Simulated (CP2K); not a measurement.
## Near-edge X-ray absorption of cyanate by TDDFT

Where do the core excitations of cyanate lie (C K and O K edges), and which settings decide that?

Program: CP2K 2026.2. Level of theory: linear-response TDDFT with core-valence separation, all-electron GAPW. Results are calculated unless marked as measured.

### 1. Set-up

Bond lengths: O1–C2 1.405 Å, C2–N3 1.160 Å. Angles: O1–C2–N3 180.0°.

### 2. Geometry

The start structure is a rough guess, built from the bonding pattern.

Contents of run.inp:

```
&GLOBAL
  PROJECT mol
  RUN_TYPE GEO_OPT
  PRINT_LEVEL LOW
&END GLOBAL
&MOTION
  &GEO_OPT
    OPTIMIZER BFGS
    MAX_ITER 60
    MAX_FORCE 6.0E-4
    MAX_DR 6.0E-3
    RMS_DR 3.0E-3
  &END GEO_OPT
&END MOTION
&FORCE_EVAL
  &DFT
    BASIS_SET_FILE_NAME BASIS_MOLOPT_UZH
    POTENTIAL_FILE_NAME POTENTIAL_UZH
    CHARGE -1
    &MGRID
      CUTOFF 320
      REL_CUTOFF 40
    &END MGRID
    &POISSON
      PERIODIC NONE
      PSOLVER WAVELET
    &END POISSON
    &SCF
      EPS_SCF 1.0E-6
      MAX_SCF 60
    &END SCF
    &XC
      &XC_FUNCTIONAL PBE
      &END XC_FUNCTIONAL
    &END XC
  &END DFT
  &SUBSYS
    &CELL
      ABC 10 10 10
      PERIODIC NONE
    &END CELL
    &TOPOLOGY
      &CENTER_COORDINATES
      &END CENTER_COORDINATES
    &END TOPOLOGY
    &COORD
      O     1.168700    0.620700    0.000000
      C    -0.072100   -0.038300    0.000000
      N    -1.096600   -0.582400    0.000000
    &END COORD
    &KIND O
      BASIS_SET TZV2P-MOLOPT-PBE-GTH-q6
      POTENTIAL GTH-PBE-q6
    &END KIND
    &KIND C
      BASIS_SET TZV2P-MOLOPT-PBE-GTH-q4
      POTENTIAL GTH-PBE-q4
    &END KIND
    &KIND N
      BASIS_SET TZV2P-MOLOPT-PBE-GTH-q5
      POTENTIAL GTH-PBE-q5
    &END KIND
  &END SUBSYS
&END FORCE_EVAL
```

Started as:

```
OMP_NUM_THREADS=2 cp2k.psmp -i run.inp -o run.out
```

Numbers of over 12 decimals in the logs are rounded to 6 here.

The log of the run:

```text
 [... set-up and first SCF ...]
    17 DIIS/Diag.  0.59E-06    0.5     0.00000052       -31.6682227095 -7.65E-11
  *** SCF run converged in    17 steps ***
  Electronic density on regular grids:        -16.0000000062       -0.0000000062
  Core density on regular grids:               14.9999999994       -0.0000000006
  Total charge density on r-space grids:       -1.0000000069
  Total charge density g-space grids:          -1.0000000069
  Overlap energy of the core charge distribution:               6.36989e-06
[...]
Total charge density on r-space grids:       -0.9999998754
  Total charge density g-space grids:          -0.9999998754
  Overlap energy of the core charge distribution:               2.47966e-06
  Self energy of the core charge distribution:                -79.720896
  Core Hamiltonian energy:                                     23.231995
  Hartree energy:                                              32.699944
  Exchange-correlation energy:                                 -7.903140
  Total energy:                                               -31.692094
 ENERGY| Total FORCE_EVAL ( QS ) energy [hartree]            -31.692094
```

The job ended after 96 s (2 threads of Arm Neoverse V1, shared host; peak memory 0.63 GiB; 2.6 min of CPU time).

The optimisation converged. Bond lengths (Å): O1–C2 1.244, C2–N3 1.204.

### 3. C K edge, PBEh(45%), aug-cc-pVTZ

One atom of each bonding pattern is excited: C2 (bonded to N and O).

Contents of run.inp:

```
&GLOBAL
  PROJECT mol
  RUN_TYPE ENERGY
  PRINT_LEVEL LOW
&END GLOBAL
&FORCE_EVAL
  &DFT
    BASIS_SET_FILE_NAME EMSL_BASIS_SETS
    POTENTIAL_FILE_NAME POTENTIAL
    AUTO_BASIS RI_XAS MEDIUM
    CHARGE -1
    &MGRID
      CUTOFF 300
      REL_CUTOFF 50
      NGRIDS 5
    &END MGRID
    &QS
      METHOD GAPW
    &END QS
    &POISSON
      PERIODIC NONE
      PSOLVER WAVELET
    &END POISSON
    &SCF
      SCF_GUESS ATOMIC
      EPS_SCF 1.0E-07
      MAX_SCF 60
    &END SCF
    &XC
      &XC_FUNCTIONAL
        &HYB_GGA_XC_PBEH
          _BETA 0.45
        &END HYB_GGA_XC_PBEH
      &END XC_FUNCTIONAL
      &HF
        FRACTION 0.45
        &MEMORY
          MAX_MEMORY 3000
        &END MEMORY
      &END HF
    &END XC
    &XAS_TDP
      &DONOR_STATES
        DEFINE_EXCITED BY_INDEX
        ATOM_LIST 2
        STATE_TYPES 1s
        N_SEARCH 3
        LOCALIZE
      &END DONOR_STATES
      TAMM_DANCOFF T
      N_EXCITED 30
      GRID C 150 200
      &KERNEL
        RI_REGION 3
        &XC_FUNCTIONAL
          &HYB_GGA_XC_PBEH
            _BETA 0.45
          &END HYB_GGA_XC_PBEH
        &END XC_FUNCTIONAL
        &EXACT_EXCHANGE
          FRACTION 0.45
        &END EXACT_EXCHANGE
      &END KERNEL
    &END XAS_TDP
    &LOCALIZE
    &END LOCALIZE
  &END DFT
  &SUBSYS
    &CELL
      ABC 11 11 11
      PERIODIC NONE
    &END CELL
    &TOPOLOGY
      &CENTER_COORDINATES
      &END CENTER_COORDINATES
    &END TOPOLOGY
    &COORD
      O     1.098444    0.554603    0.000000
      C    -0.011962   -0.005825   -0.000000
      N    -1.086482   -0.548778   -0.000000
    &END COORD
    &KIND O
      BASIS_SET aug-cc-pVTZ
      POTENTIAL ALL
    &END KIND
    &KIND C
      BASIS_SET aug-cc-pVTZ
      POTENTIAL ALL
    &END KIND
    &KIND N
      BASIS_SET aug-cc-pVTZ
      POTENTIAL ALL
    &END KIND
  &END SUBSYS
&END FORCE_EVAL
```

The log of the run:

```text
[banner, memory and clock lines left out]
 [... set-up lines ...]
 [... banner ...]
 TOTAL NUMBERS AND MAXIMUM NUMBERS
  Total number of            - Atomic kinds:                                   3
                             - Atoms:                                          3
                             - Shell sets:                                    39
                             - Shells:                                        42
                             - Primitive Cartesian functions:                 66
                             - Cartesian basis functions:                    165
                             - Spherical basis functions:                    138
  Maximum angular momentum of the orbital basis functions:                     3
 SCF PARAMETERS         Density guess:                                    ATOMIC
                        max_scf:                                              60
                        max_scf_history:                                       0
                        max_diis:                                              4
                        eps_scf:                                        1.00E-07
                        eps_scf_history:                                0.00E+00
                        eps_diis:                                       1.00E-01
                        eps_eigval:                                     1.00E-05
                        level_shift [a.u.]:                             0.000000
                        Mixing method:                           DIRECT_P_MIXING
                        No outer SCF
 Extrapolation method: initial_guess
 Number of electrons:                                                         22
 Number of occupied orbitals:                                                 11
 Number of molecular orbitals:                                                11
 Number of orbital functions:                                                138
 Number of independent orbital functions:                                    138
 SCF WAVEFUNCTION OPTIMIZATION
  Step     Update method      Time    Convergence         Total energy    Change
     1 P_Mix/Diag. 0.40E+00    9.9     0.24843825      -172.8733610042 -1.73E+02
     2 P_Mix/Diag. 0.40E+00    1.4     0.13763419      -170.8531738085  2.02E+00
     3 P_Mix/Diag. 0.40E+00    1.4     0.09187977      -169.6830116251  1.17E+00
     4 DIIS/Diag.  0.17E-01    1.3     0.05385664      -168.9985415841  6.84E-01
     5 DIIS/Diag.  0.91E-01    1.3     0.03361749      -167.9954087712  1.00E+00
     6 P_Mix/Diag. 0.40E+00    1.4     0.05512137      -167.9619259011  3.35E-02
     7 P_Mix/Diag. 0.40E+00    1.3     0.03080622      -167.9761290656 -1.42E-02
     8 DIIS/Diag.  0.32E-01    1.4     0.07672230      -167.9850415455 -8.91E-03
     9 P_Mix/Diag. 0.40E+00    1.4     0.24764880      -167.6777516482  3.07E-01
    10 P_Mix/Diag. 0.40E+00    1.4     0.06804697      -167.7441813558 -6.64E-02
    11 P_Mix/Diag. 0.40E+00    1.4     0.03023951      -167.8430733910 -9.89E-02
    12 DIIS/Diag.  0.23E-01    1.3     0.01753103      -167.9045205312 -6.14E-02
    13 DIIS/Diag.  0.69E-01    1.3     0.01351879      -167.9951455185 -9.06E-02
    14 DIIS/Diag.  0.35E-01    1.3     0.00638096      -167.9977998176 -2.65E-03
    15 DIIS/Diag.  0.23E-01    1.3     0.00327694      -167.9982249905 -4.25E-04
    16 DIIS/Diag.  0.60E-02    1.4     0.00167415      -167.9985821970 -3.57E-04
    17 DIIS/Diag.  0.13E-02    1.4     0.00021599      -167.9986123738 -3.02E-05
    18 DIIS/Diag.  0.17E-03    1.3     0.00003322      -167.9986132654 -8.92E-07
[...]
22 DIIS/Diag.  0.88E-05    1.3     0.00000137      -167.9986132918 -5.60E-10
    23 DIIS/Diag.  0.28E-05    1.3     0.00000042      -167.9986132919 -2.49E-11
    24 DIIS/Diag.  0.11E-05    1.3     0.00000021      -167.9986132919 -2.81E-12
    25 DIIS/Diag.  0.72E-06    1.4     0.00000014      -167.9986132919 -4.26E-13
    26 DIIS/Diag.  0.65E-06    1.3     0.00000009      -167.9986132919 -1.42E-13
  *** SCF run converged in    26 steps ***
  Electronic density on regular grids:        -16.1583655909        5.8416344091
  Core density on regular grids:               21.0000000000        0.0000000000
  Hard and soft densities (Lebedev):         -101.0336343296      -95.1920012259
  Total Rho_soft + Rho1_hard - Rho1_soft      -21.9999986946
  Total charge density (r-space):              -0.9999986946
  Total Rho_soft + Rho0_soft (g-space):        -0.9999988838
  Overlap energy of the core charge distribution:               1.029e-05
  Self energy of the core charge distribution:               -149.822444
  Core Hamiltonian energy:                                    -21.316151
  Hartree energy:                                              31.590860
  Exchange-correlation energy:                                 -4.661604
  Hartree-Fock Exchange energy:                                -9.062393
  GAPW| Exc from hard and soft atomic rho1:                    -7.152455
  GAPW| local Eh = 1 center integrals:                         -7.574437
  Total energy:                                              -167.998613
  !===========================================================================!
  !                              XAS TDP                                      !
  !    Starting TDDFPT driven X-rays absorption spectroscopy calculations     !
  !===========================================================================!
  # Create and initialize the XAS_TDP environment
 LOCALIZE| The spread relative to a set of orbitals is computed
 LOCALIZE| Orbitals to be localized: Those with index between          1 and        3
 LOCALIZE| Spread defined by the Berry phase operator
 LOCALIZE| Optimal unitary transformation generated by Jacobi algorithm
  XAS_TDP| Reference calculation: Restricted Closed-Shell Kohn-Sham
  XAS_TDP| Tamm-Dancoff Approximation (TDA): On
  XAS_TDP| Transition Dipole Representation: VELOCITY
  XAS_TDP| EPS_PGF_XAS: 1.0E-05 (= EPS_PGF_ORB)
  XAS_TDP| EPS_FILTER: 1.0E-10
  XAS_TDP| Radial Grid(s) Info: Kind,  na,  nr
                                   C, 150, 200
  XAS_TDP| RI Region's Radius:  3.00 Ang
  XAS_TDP| XC Kernel Functional(s) used for the kernel:
 [... set-up lines ...]
  XAS_TDP| Exact Exchange Kernel: Yes
  EXACT_EXCHANGE| Scale: 0.450
  EXACT_EXCHANGE| Potential : Coulomb
  EXACT_EXCHANGE| EPS_SCREENING: 1.0E-08
  XAS_TDP| Overlap matrix occupation:  1.00
  # Localizing core orbitals for better identification
    Spread Functional     sum_in -w_i ln(|z_in|^2)    sum_in w_i(1-|z_in|^2)
                          sum_in w_i(1-|z_in|^2)/n
    Initial Spread (Berry) :                 0.2230925747        0.2228244239
                                             0.0742748080
    Localization by iterative Jacobi rotation
    Localization  for spin   1 converged in      1 iterations
    Spread Functional     sum_in -w_i ln(|z_in|^2)    sum_in w_i(1-|z_in|^2)
                          sum_in w_i(1-|z_in|^2)/n
    Total Spread (Berry) :                   0.2230920407        0.2228238915
                                             0.0742746305
  # Diagonalize localized MOs wrt the KS matrix in the subspace of each excited
    atom for better donor state identification.
  # Assign the relevant subset of the    3  lowest energy MOs to excited atoms
                    Associated    Associated        Distance to   MO spread (Ang^2)
  Spin  MO index    atom index     atom kind    MO center (Ang)   -w_i ln(|z_ij|^2)
     1         3             2             C          1.037E-04           2.762E-02
  # Integrating the xc kernel on the atomic grids ...
      Excited atom, natoms in RI_REGION:
                 2                    3
  # Computing the RI 3-center Coulomb integrals ...
  # Computing the RI 3-center Exchange integrals for batch    1(/   1) of 1 atoms of kind: C
  # Start of calculations for donor state of type 1s for atom   2 of kind C
    The following localized MO(s) have been associated with the donor state(s)
    based on the overlap with the components of a minimal STO basis:
                                             Spin   MO index     overlap(sum)
                                                1          3          1.00795
    The next best overlap for spin 1 is 0.00000 for MO with index    1
    Mulliken population analysis retricted to the associated MO(s) yields:
                                                  Spin  MO index     charge
                                                     1         3      1.009
    Calculations done:
    First singlet XAS excitation energy (eV):                283.979962
  !===========================================================================!
  !     End of TDDFPT driven X-rays absorption spectroscopy calculations      !
  !===========================================================================!
 ENERGY| Total FORCE_EVAL ( QS ) energy [hartree]           -167.998613
```

The job ended after 50 s (2 threads; peak memory 1.4 GiB; 85 s of CPU time).

138 basis functions. The leading line of an atom is its first one with 35 % of the strongest within 2.5 eV of its lowest line over the strength cut. The first lines with a strength over 0.0015, states within 0.01 eV together:

| atom | energy (eV) | states | strength, one atom |
| --- | --- | --- | --- |
| C2 (bonded to N and O) | 284.20 | 2 | 0.1377 |
|  | 285.12 | 2 | 0.0102 |
|  | 286.96 | 2 | 0.0024 |
|  | 290.29 | 1 | 0.0018 |
|  | 291.98 | 1 | 0.0030 |
|  | 293.45 | 2 | 0.0412 |
|  | 295.09 | 2 | 0.0062 |

On this uncorrected scale the thresholds (GW2X ionisation energy less its shift, from the run below) lie at C2 281.6 eV; lines above them are discretised continuum.

Broadened with Gaussians of full width 0.5 eV, alike atoms added (oscillator strength per eV; rows of zeros left out):

| E (eV) | sum |
| --- | --- |
| 283.50 | 0.001 |
| 283.75 | 0.028 |
| 284.00 | 0.167 |
| 284.25 | 0.252 |
| 284.50 | 0.095 |
| 284.75 | 0.013 |
| 285.00 | 0.017 |
| 285.25 | 0.016 |
| 285.50 | 0.004 |
| 286.50 | 0.001 |
| 286.75 | 0.004 |
| 287.00 | 0.005 |
| 287.25 | 0.003 |
| 287.50 | 0.003 |
| 287.75 | 0.001 |
| 288.50 | 0.001 |
| 288.75 | 0.001 |
| 290.00 | 0.001 |
| 290.25 | 0.003 |
| 290.50 | 0.002 |
| 291.75 | 0.003 |
| 292.00 | 0.006 |
| 292.25 | 0.003 |
| 293.00 | 0.009 |
| 293.25 | 0.051 |
| 293.50 | 0.075 |
| 293.75 | 0.028 |
| 294.00 | 0.003 |
| 294.75 | 0.004 |
| 295.00 | 0.011 |
| 295.25 | 0.009 |
| 295.50 | 0.002 |
| 296.50 | 0.004 |
| 296.75 | 0.021 |
| 297.00 | 0.030 |
| 297.25 | 0.011 |
| 297.50 | 0.001 |

### 4. GW2X correction, C K edge

Changed: GW2X switched on. The orbitals of the earlier run with this functional and basis are copied in, so most of the SCF is skipped.

run.inp: that of step 3 with these lines changed.

```diff
@@ -24,3 +24,3 @@
     &SCF
-      SCF_GUESS ATOMIC
+      SCF_GUESS RESTART
       EPS_SCF 1.0E-07
@@ -63,2 +63,4 @@
       &END KERNEL
+      &GW2X
+      &END GW2X
     &END XAS_TDP
```

The log of the run:

```text
 [... SCF ...]
 Total energy:                                              -167.998613
 [...]
  # Start of calculations for donor state of type 1s for atom   2 of kind C
    The following localized MO(s) have been associated with the donor state(s)
    based on the overlap with the components of a minimal STO basis:
                                             Spin   MO index     overlap(sum)
                                                1          3          1.00795
    The next best overlap for spin 1 is 0.00000 for MO with index    1
    Mulliken population analysis retricted to the associated MO(s) yields:
                                                  Spin  MO index     charge
                                                     1         3      1.009
    - GW2X correction for donor MO with spin  1 and MO index    3:
                             iteration                convergence (eV)
                                     1                       11.914669
                                     2                        1.719367
                                     3                        0.015071
                                     4                        0.000001
      Final GW2X shift for this donor MO (eV):   5.449669
    Calculations done:
    First singlet XAS excitation energy (eV):                289.429627
    Ionization potentials for XPS (GW2X):                    287.025734
  !===========================================================================!
  !     End of TDDFPT driven X-rays absorption spectroscopy calculations      !
  !===========================================================================!
 ENERGY| Total FORCE_EVAL ( QS ) energy [hartree]           -167.260811
```

Run time: 17 s. Hardware: 2 threads; peak memory 1.4 GiB.

The closing ENERGY line (-167.261 Ha) differs from the SCF total energy (-167.999 Ha); it is printed after the GW2X step and isn't used here.

Against PBEh(45%) in aug-cc-pVTZ, the leading line moves by +5.45 eV, to 289.65 eV.

| atom | GW2X shift (eV) | core ionisation energy (eV) | leading line (eV) | term value (eV) |
| --- | --- | --- | --- | --- |
| C2 | 5.45 | 287.03 | 289.65 | -2.62 |

### 5. O K edge, PBEh(45%), aug-cc-pVTZ

One atom of each bonding pattern is excited: O1 (bonded to C).

run.inp: that of step 4 with these lines changed.

```diff
@@ -44,3 +44,3 @@
         DEFINE_EXCITED BY_INDEX
-        ATOM_LIST 2
+        ATOM_LIST 1
         STATE_TYPES 1s
@@ -51,3 +51,3 @@
       N_EXCITED 30
-      GRID C 150 200
+      GRID O 150 200
       &KERNEL
@@ -63,4 +63,2 @@
       &END KERNEL
-      &GW2X
-      &END GW2X
     &END XAS_TDP
```

The log of the run:

```text
 [... SCF ...]
 Total energy:                                              -167.998613
 [...]
  # Start of calculations for donor state of type 1s for atom   1 of kind O
    The following localized MO(s) have been associated with the donor state(s)
    based on the overlap with the components of a minimal STO basis:
                                             Spin   MO index     overlap(sum)
                                                1          1          0.99955
    The next best overlap for spin 1 is 0.00000 for MO with index    1
    Mulliken population analysis retricted to the associated MO(s) yields:
                                                  Spin  MO index     charge
                                                     1         1      1.000
    Calculations done:
    First singlet XAS excitation energy (eV):                528.885812
  !===========================================================================!
  !     End of TDDFPT driven X-rays absorption spectroscopy calculations      !
  !===========================================================================!
 ENERGY| Total FORCE_EVAL ( QS ) energy [hartree]           -167.998613
```

Run time: 16 s. Hardware: 2 threads; peak memory 1.4 GiB.

138 basis functions. The leading line of an atom is its first one with 35 % of the strongest within 2.5 eV of its lowest line over the strength cut. The first lines with a strength over 0.0015, states within 0.01 eV together:

| atom | energy (eV) | states | strength, one atom |
| --- | --- | --- | --- |
| O1 (bonded to C) | 529.90 | 1 | 0.0029 |
|  | 529.92 | 2 | 0.0116 |
|  | 530.90 | 2 | 0.0408 |
|  | 531.64 | 1 | 0.0064 |
|  | 532.23 | 2 | 0.0021 |
|  | 532.47 | 1 | 0.0104 |
|  | 533.71 | 2 | 0.0127 |

On this uncorrected scale the thresholds (GW2X ionisation energy less its shift, from the run below) lie at O1 526.5 eV; lines above them are discretised continuum.

Broadened with Gaussians of full width 0.5 eV, alike atoms added (oscillator strength per eV; rows of zeros left out):

| E (eV) | sum |
| --- | --- |
| 528.75 | 0.001 |
| 529.00 | 0.001 |
| 529.50 | 0.004 |
| 529.75 | 0.020 |
| 530.00 | 0.025 |
| 530.25 | 0.009 |
| 530.50 | 0.014 |
| 530.75 | 0.061 |
| 531.00 | 0.068 |
| 531.25 | 0.021 |
| 531.50 | 0.011 |
| 531.75 | 0.011 |
| 532.00 | 0.007 |
| 532.25 | 0.016 |
| 532.50 | 0.021 |
| 532.75 | 0.008 |
| 533.00 | 0.001 |
| 533.25 | 0.004 |
| 533.50 | 0.017 |
| 533.75 | 0.024 |
| 534.00 | 0.009 |
| 534.25 | 0.001 |
| 534.50 | 0.003 |
| 534.75 | 0.014 |
| 535.00 | 0.016 |
| 535.25 | 0.005 |
| 536.00 | 0.004 |
| 536.25 | 0.026 |
| 536.50 | 0.043 |
| 536.75 | 0.017 |
| 537.00 | 0.002 |
| 539.25 | 0.001 |
| 539.50 | 0.002 |
| 539.75 | 0.007 |
| 540.00 | 0.018 |
| 540.25 | 0.013 |
| 540.50 | 0.003 |

[end of part 1 of 3]

[Banner, clock and machine lines of the logs are left out without a mark of their own.]

[Logs are printed without paths, hosts, clocks, repeated set-up lines and the standing remarks that a program may print on its own settings, such as how far it seeks lower states.]

[Hosts, paths, dates, database ids (printed as entryN), source tags and the programs' standing remarks are cut or masked in the printed files.]
